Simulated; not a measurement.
# SrS (001) on TaN(001): work function and capacitance

How does SrS (001) on TaN(001) act as a gate dielectric or work-function layer?

Main program and level: unnamed code; plane-wave DFT, LDA, built-in PAW.

This is a report of a sequence of runs, with most program output left out.

## (1) Set-up

The cell holds 16 atoms: 8 Ta and 8 N. Its edges and angles: a = 4.257 Å, b = 4.257 Å, c = 24.612 Å, α = 90.0°, β = 90.0°, γ = 90.0°. Vacuum lies along c.

Structure file:

```xyz
16
Lattice="4.2568 0.0000 0.0000 0.0000 4.2568 0.0000 0.0000 0.0000 24.6116" Properties=species:S:1:pos:R:3
Ta    0.0000    2.1284    9.0000
Ta    2.1284    0.0000    9.0000
N     0.0000    0.0000    9.0000
N     2.1284    2.1284    9.0000
Ta    0.0000    0.0000   11.2039
Ta    2.1284    2.1284   11.2039
N     0.0000    2.1284   11.2039
N     2.1284    0.0000   11.2039
Ta    0.0000    2.1284   13.4077
Ta    2.1284    0.0000   13.4077
N     0.0000    0.0000   13.4077
N     2.1284    2.1284   13.4077
Ta    0.0000    0.0000   15.6116
Ta    2.1284    2.1284   15.6116
N     0.0000    2.1284   15.6116
N     2.1284    0.0000   15.6116
```

## (2) The bare metal

The metal alone, strained to the film's lattice, gives the work function from which the change is counted. The dipole correction removes the false field that a one-sided slab makes across the periodic vacuum, so each face gets a flat vacuum level of its own.

File input.yaml:

```yaml
crystal:
  lattice:
    - [4.25678282, 0.0, 0.0]
    - [0.0, 4.25678282, 0.0]
    - [0.0, 0.0, 24.6116153247]
  atoms:
    - { symbol: Ta, position: [0.0, 0.5, 0.3656809958] }
    - { symbol: Ta, position: [0.5, 0.0, 0.3656809958] }
    - { symbol: "N", position: [0.0, 0.0, 0.3656809958] }
    - { symbol: "N", position: [0.5, 0.5, 0.3656809958] }
    - { symbol: Ta, position: [0.0, 0.0, 0.4552269986] }
    - { symbol: Ta, position: [0.5, 0.5, 0.4552269986] }
    - { symbol: "N", position: [0.0, 0.5, 0.4552269986] }
    - { symbol: "N", position: [0.5, 0.0, 0.4552269986] }
    - { symbol: Ta, position: [0.0, 0.5, 0.5447730014] }
    - { symbol: Ta, position: [0.5, 0.0, 0.5447730014] }
    - { symbol: "N", position: [0.0, 0.0, 0.5447730014] }
    - { symbol: "N", position: [0.5, 0.5, 0.5447730014] }
    - { symbol: Ta, position: [0.0, 0.0, 0.6343190042] }
    - { symbol: Ta, position: [0.5, 0.5, 0.6343190042] }
    - { symbol: "N", position: [0.0, 0.5, 0.6343190042] }
    - { symbol: "N", position: [0.5, 0.0, 0.6343190042] }
kpoints:
  mp_grid: { grid: [8, 8, 1] }
hamiltonian:
  xc: lda
scf:
  occupations: { method: fermi_dirac, width: 0.1 }
  convergence: { dr2_threshold: 1.0e-09 }
efield:
  axis: 3
  dipole_correction: true
  ramp_position: 0.97
  ramp_width: 0.06
relax:
  f_tol: 0.01
  max_steps: 90
  constraints: [{ sites: [0, 1, 2, 3, 4, 5, 6, 7] }]
output:
  write_potential: true
  write_density: true
  volumetric_format: npy
```

Command:

```
> dft run input.yaml --threads 4 --pin off --max-ram 12288MiB --backend cpu --events-out ev --progress --plain --runs-dir out
```

The job ended after 91 s (4 threads of Arm Neoverse V1, shared host; peak memory 1.2 GiB; 6 min of CPU time).

The steps of the relaxation:

| step | energy less that of the first step (eV) | largest force component (eV/Å) |
| --- | --- | --- |
| 1 | 0.0000 | 2.2817 |
| 2 | -0.6882 | 0.7688 |
| 3 | -0.7620 | 0.4162 |
| 4 | -0.7704 | 0.0688 |
| 5 | -0.7708 | 0.0042 |

The run keeps the 16 symmetry operations that it works with, so distortions that break them were not tested.

The atoms that moved most (Å):

```
atom     dx     dy      dz  length
 N16  0.000  0.000   0.240   0.240
 N15  0.000  0.000   0.240   0.240
Ta10  0.000  0.000   0.123   0.123
 Ta9  0.000  0.000   0.123   0.123
Ta13  0.000  0.000  -0.078   0.078
Ta14  0.000  0.000  -0.078   0.078
 N11  0.000  0.000   0.029   0.029
 N12  0.000  0.000   0.029   0.029
```

Final coordinates:

```xyz
16
Lattice="4.2568 0.0000 0.0000 0.0000 4.2568 0.0000 0.0000 0.0000 24.6116" Properties=species:S:1:pos:R:3
Ta    0.0000    2.1284    9.0000
Ta    2.1284    0.0000    9.0000
N     0.0000    0.0000    9.0000
N     2.1284    2.1284    9.0000
Ta    0.0000    0.0000   11.2039
Ta    2.1284    2.1284   11.2039
N     0.0000    2.1284   11.2039
N     2.1284    0.0000   11.2039
Ta    0.0000    2.1284   13.5309
Ta    2.1284    0.0000   13.5309
N     0.0000    0.0000   13.4366
N     2.1284    2.1284   13.4366
Ta    0.0000    0.0000   15.5338
Ta    2.1284    2.1284   15.5338
N     0.0000    2.1284   15.8515
N     2.1284    0.0000   15.8515
```

This step gave:

```
energy at zero smearing        : -80466.0736 eV
work function, upper face      : 3.603 eV
work function, lower face      : 4.165 eV
dipole along the normal        : 0.05626 e·Å
step between the vacuum levels : -0.5618 eV
```

Running mean over 2.204 and then 3.01 Å of the planar mean; the ramp of the sawtooth is left out. Table of electron's electrostatic potential energy less the Fermi level by z:

```
z (Å)  electron's electrostatic potential energy less the Fermi level (eV)
  3.5                                                                 4.16
  4.0                                                                 4.16
  4.5                                                                 4.14
  5.0                                                                 4.08
  5.5                                                                 3.92
  6.0                                                                 3.44
  6.5                                                                 2.16
  7.0                                                               -0.130
  7.5                                                                -2.96
  8.0                                                                -5.91
  8.5                                                                -8.81
  9.0                                                                -11.4
  9.5                                                                -13.2
 10.0                                                                -14.0
 10.5                                                                -14.1
 11.0                                                                -14.0
 11.5                                                                -13.9
 12.0                                                                -13.9
 12.5                                                                -14.0
 13.0                                                                -14.2
 13.5                                                                -14.4
 14.0                                                                -14.5
 14.5                                                                -14.5
 15.0                                                                -13.9
 15.5                                                                -12.2
 16.0                                                                -9.66
 16.5                                                                -6.71
 17.0                                                                -3.76
 17.5                                                               -0.966
 18.0                                                                 1.37
 18.5                                                                 2.83
 19.0                                                                 3.39
 19.5                                                                 3.54
 20.0                                                                 3.58
 20.5                                                                 3.60
 21.0                                                                 3.60
 21.5                                                                 3.60
```

The relaxation took 5 steps and lowered the energy by 0.77 eV; the largest force on the free atoms ends at 0.0042 eV/Å.

The work function of the upper face is 3.60 eV.

## (3) Film on the metal, relaxed, 18 atoms, units 1

System of this step: 1 unit of SrS (001) on TaN(001). The cell holds 18 atoms: 8 Ta, 8 N, 1 Sr and 1 S. Its edges and angles: a = 4.257 Å, b = 4.257 Å, c = 27.499 Å, α = 90.0°, β = 90.0°, γ = 90.0°. Regions: metal, 16 atoms (8 Ta and 8 N); film, 2 atoms (1 Sr and 1 S). Vacuum lies along c.

The structure is relaxed first, because levels and dipoles at a surface follow the positions of the outer atoms.

input.yaml, the sections that differ from step 2:

```yaml
crystal:
  lattice:
    - [4.25678282, 0.0, 0.0]
    - [0.0, 4.25678282, 0.0]
    - [0.0, 0.0, 27.4991153247]
  atoms:
    - { symbol: Ta, position: [0.0, 0.5, 0.327283256] }
    - { symbol: Ta, position: [0.5, 0.0, 0.327283256] }
    - { symbol: "N", position: [0.0, 0.0, 0.327283256] }
    - { symbol: "N", position: [0.5, 0.5, 0.327283256] }
    - { symbol: Ta, position: [0.0, 0.0, 0.407426626] }
    - { symbol: Ta, position: [0.5, 0.5, 0.407426626] }
    - { symbol: "N", position: [0.0, 0.5, 0.407426626] }
    - { symbol: "N", position: [0.5, 0.0, 0.407426626] }
    - { symbol: Ta, position: [0.0, 0.5, 0.487569996] }
    - { symbol: Ta, position: [0.5, 0.0, 0.487569996] }
    - { symbol: "N", position: [0.0, 0.0, 0.487569996] }
    - { symbol: "N", position: [0.5, 0.5, 0.487569996] }
    - { symbol: Ta, position: [0.0, 0.0, 0.5677133661] }
    - { symbol: Ta, position: [0.5, 0.5, 0.5677133661] }
    - { symbol: "N", position: [0.0, 0.5, 0.5677133661] }
    - { symbol: "N", position: [0.5, 0.0, 0.5677133661] }
    - { symbol: Sr, position: [0.5, 0.5, 0.672716744] }
    - { symbol: S, position: [0.0, 0.0, 0.672716744] }
# kpoints, hamiltonian, scf, efield, relax, output: as in step 2
```

It took 2.5 min on 4 threads; peak memory 1.5 GiB; 10 min of CPU time.

Step by step:

| step | energy less that of the first step (eV) | largest force component (eV/Å) |
| --- | --- | --- |
| 1 | 0.0000 | 4.1282 |
| 2 | -0.6964 | 0.5932 |
| 3 | -0.7917 | 0.3884 |
| 4 | -0.8127 | 0.1778 |
| 5 | -0.8157 | 0.0472 |
| 6 | -0.8162 | 0.0048 |

The run keeps the 8 symmetry operations that it works with, so distortions that break them were not tested.

The atoms that moved most (Å):

| atom | dx | dy | dz | length |
| --- | --- | --- | --- | --- |
| N16 | 0.000 | 0.000 | 0.197 | 0.197 |
| N15 | 0.000 | 0.000 | 0.197 | 0.197 |
| Sr17 | 0.000 | 0.000 | 0.160 | 0.160 |
| Ta10 | 0.000 | 0.000 | 0.154 | 0.154 |
| Ta9 | 0.000 | 0.000 | 0.154 | 0.154 |
| S18 | 0.000 | 0.000 | -0.116 | 0.116 |
| Ta14 | 0.000 | 0.000 | -0.110 | 0.110 |
| Ta13 | 0.000 | 0.000 | 0.070 | 0.070 |

The relaxed structure:

```xyz
18
Lattice="4.2568 0.0000 0.0000 0.0000 4.2568 0.0000 0.0000 0.0000 27.4991" Properties=species:S:1:pos:R:3
Ta    0.0000    2.1284    9.0000
Ta    2.1284    0.0000    9.0000
N     0.0000    0.0000    9.0000
N     2.1284    2.1284    9.0000
Ta    0.0000    0.0000   11.2039
Ta    2.1284    2.1284   11.2039
N     0.0000    2.1284   11.2039
N     2.1284    0.0000   11.2039
Ta    0.0000    2.1284   13.5617
Ta    2.1284    0.0000   13.5617
N     0.0000    0.0000   13.4242
N     2.1284    2.1284   13.4080
Ta    0.0000    0.0000   15.6821
Ta    2.1284    2.1284   15.5013
N     0.0000    2.1284   15.8086
N     2.1284    0.0000   15.8086
Sr    2.1284    2.1284   18.6591
S     0.0000    0.0000   18.3834
```

Numbers from this step:

```
energy at zero smearing        : -84783.9260 eV
work function, upper face      : 2.351 eV
work function, lower face      : 4.074 eV
dipole along the normal        : 0.1726 e·Å
step between the vacuum levels : -1.723 eV
```

Running mean over 2.204 and then 3.01 Å of the planar mean; the ramp of the sawtooth is left out. Table of electron's electrostatic potential energy less the Fermi level by z:

```csv
z (Å),electron's electrostatic potential energy less the Fermi level (eV)
4,4.06
5,3.99
6,3.36
7,-0.191
8,-5.94
9,-11.4
10,-14.0
11,-13.9
12,-13.8
13,-14.0
14,-14.4
15,-13.8
16,-10.7
17,-8.04
18,-6.43
19,-5.07
20,-2.23
21,0.944
22,2.16
23,2.32
24,2.34
```

The relaxation took 6 steps and lowered the energy by 0.82 eV; the largest force on the free atoms ends at 0.0048 eV/Å.

The work function is now 2.35 eV, -1.25 eV from the bare metal.

## (4) Single point, 18 atoms, units 1, field 0.1 V/Å

A sawtooth potential applies the field, turning back in the middle of the vacuum. With the dipole correction the typed value is the field outside the slab. The induced dipole is small, so the SCF threshold is tight.

File input.yaml:

```yaml
crystal:
  lattice:
    - [4.25678282, 0.0, 0.0]
    - [0.0, 4.25678282, 0.0]
    - [0.0, 0.0, 27.4991153247]
  atoms:
    - { symbol: Ta, position: [0.0, 0.5, 0.327283256] }
    - { symbol: Ta, position: [0.5, 0.0, 0.327283256] }
    - { symbol: "N", position: [0.0, 0.0, 0.327283256] }
    - { symbol: "N", position: [0.5, 0.5, 0.327283256] }
    - { symbol: Ta, position: [0.0, 0.0, 0.407426626] }
    - { symbol: Ta, position: [0.5, 0.5, 0.407426626] }
    - { symbol: "N", position: [0.0, 0.5, 0.407426626] }
    - { symbol: "N", position: [0.5, 0.0, 0.407426626] }
    - { symbol: Ta, position: [0.0, 0.5, 0.4931697629] }
    - { symbol: Ta, position: [0.5, 0.0, 0.4931697629] }
    - { symbol: "N", position: [0.0, 0.0, 0.4881700545] }
    - { symbol: "N", position: [0.5, 0.5, 0.4875800277] }
    - { symbol: Ta, position: [0.0, 0.0, 0.5702749053] }
    - { symbol: Ta, position: [0.5, 0.5, 0.5637025738] }
    - { symbol: "N", position: [0.0, 0.5, 0.5748758925] }
    - { symbol: "N", position: [0.5, 0.0, 0.5748758925] }
    - { symbol: Sr, position: [0.5, 0.5, 0.678532871] }
    - { symbol: S, position: [0.0, 0.0, 0.6685096575] }
kpoints:
  mp_grid: { grid: [8, 8, 1] }
hamiltonian:
  xc: lda
scf:
  occupations: { method: fermi_dirac, width: 0.1 }
  convergence: { dr2_threshold: 1.0e-10 }
efield:
  axis: 3
  dipole_correction: true
  ramp_position: 0.97
  ramp_width: 0.06
  amplitude: 0.1
output:
  write_potential: true
  write_density: true
  volumetric_format: npy
```

It took 58 s on 4 threads; peak memory 1.7 GiB; 3.8 min of CPU time.

This step gave:

- energy at zero smearing: -84783.9509 eV
- dipole along the normal: 0.3162 e·Å

The dipole is 0.316 e·Å.

## (5) Single point, 18 atoms, units 1, field -0.1 V/Å

Changes to input.yaml since step 4:

```diff
@@ -36,3 +36,3 @@
   ramp_width: 0.06
-  amplitude: 0.1
+  amplitude: -0.1
 output:
```

Elapsed: 63 s, on 4 threads; peak memory 1.7 GiB.

Numbers from this step:

```yaml
energy_at_zero_smearing: -84783.9155 eV
dipole_along_the_normal: 0.02715 e·Å
```

The dipole is 0.0272 e·Å.

(Continued in part 2 of 3.)

[Logs are printed without paths, hosts, clocks, repeated set-up lines and the standing remarks that a program may print on its own settings, such as how far it seeks lower states.]

[Hosts, paths, dates, database ids (printed as entryN), source tags and the programs' standing remarks are cut or masked in the printed files.]

[Maps of the electrostatic potential energy from the program leave out the sawtooth potential of an applied field or a dipole correction, so their vacuum need not be flat; planar profiles and work functions include it.]
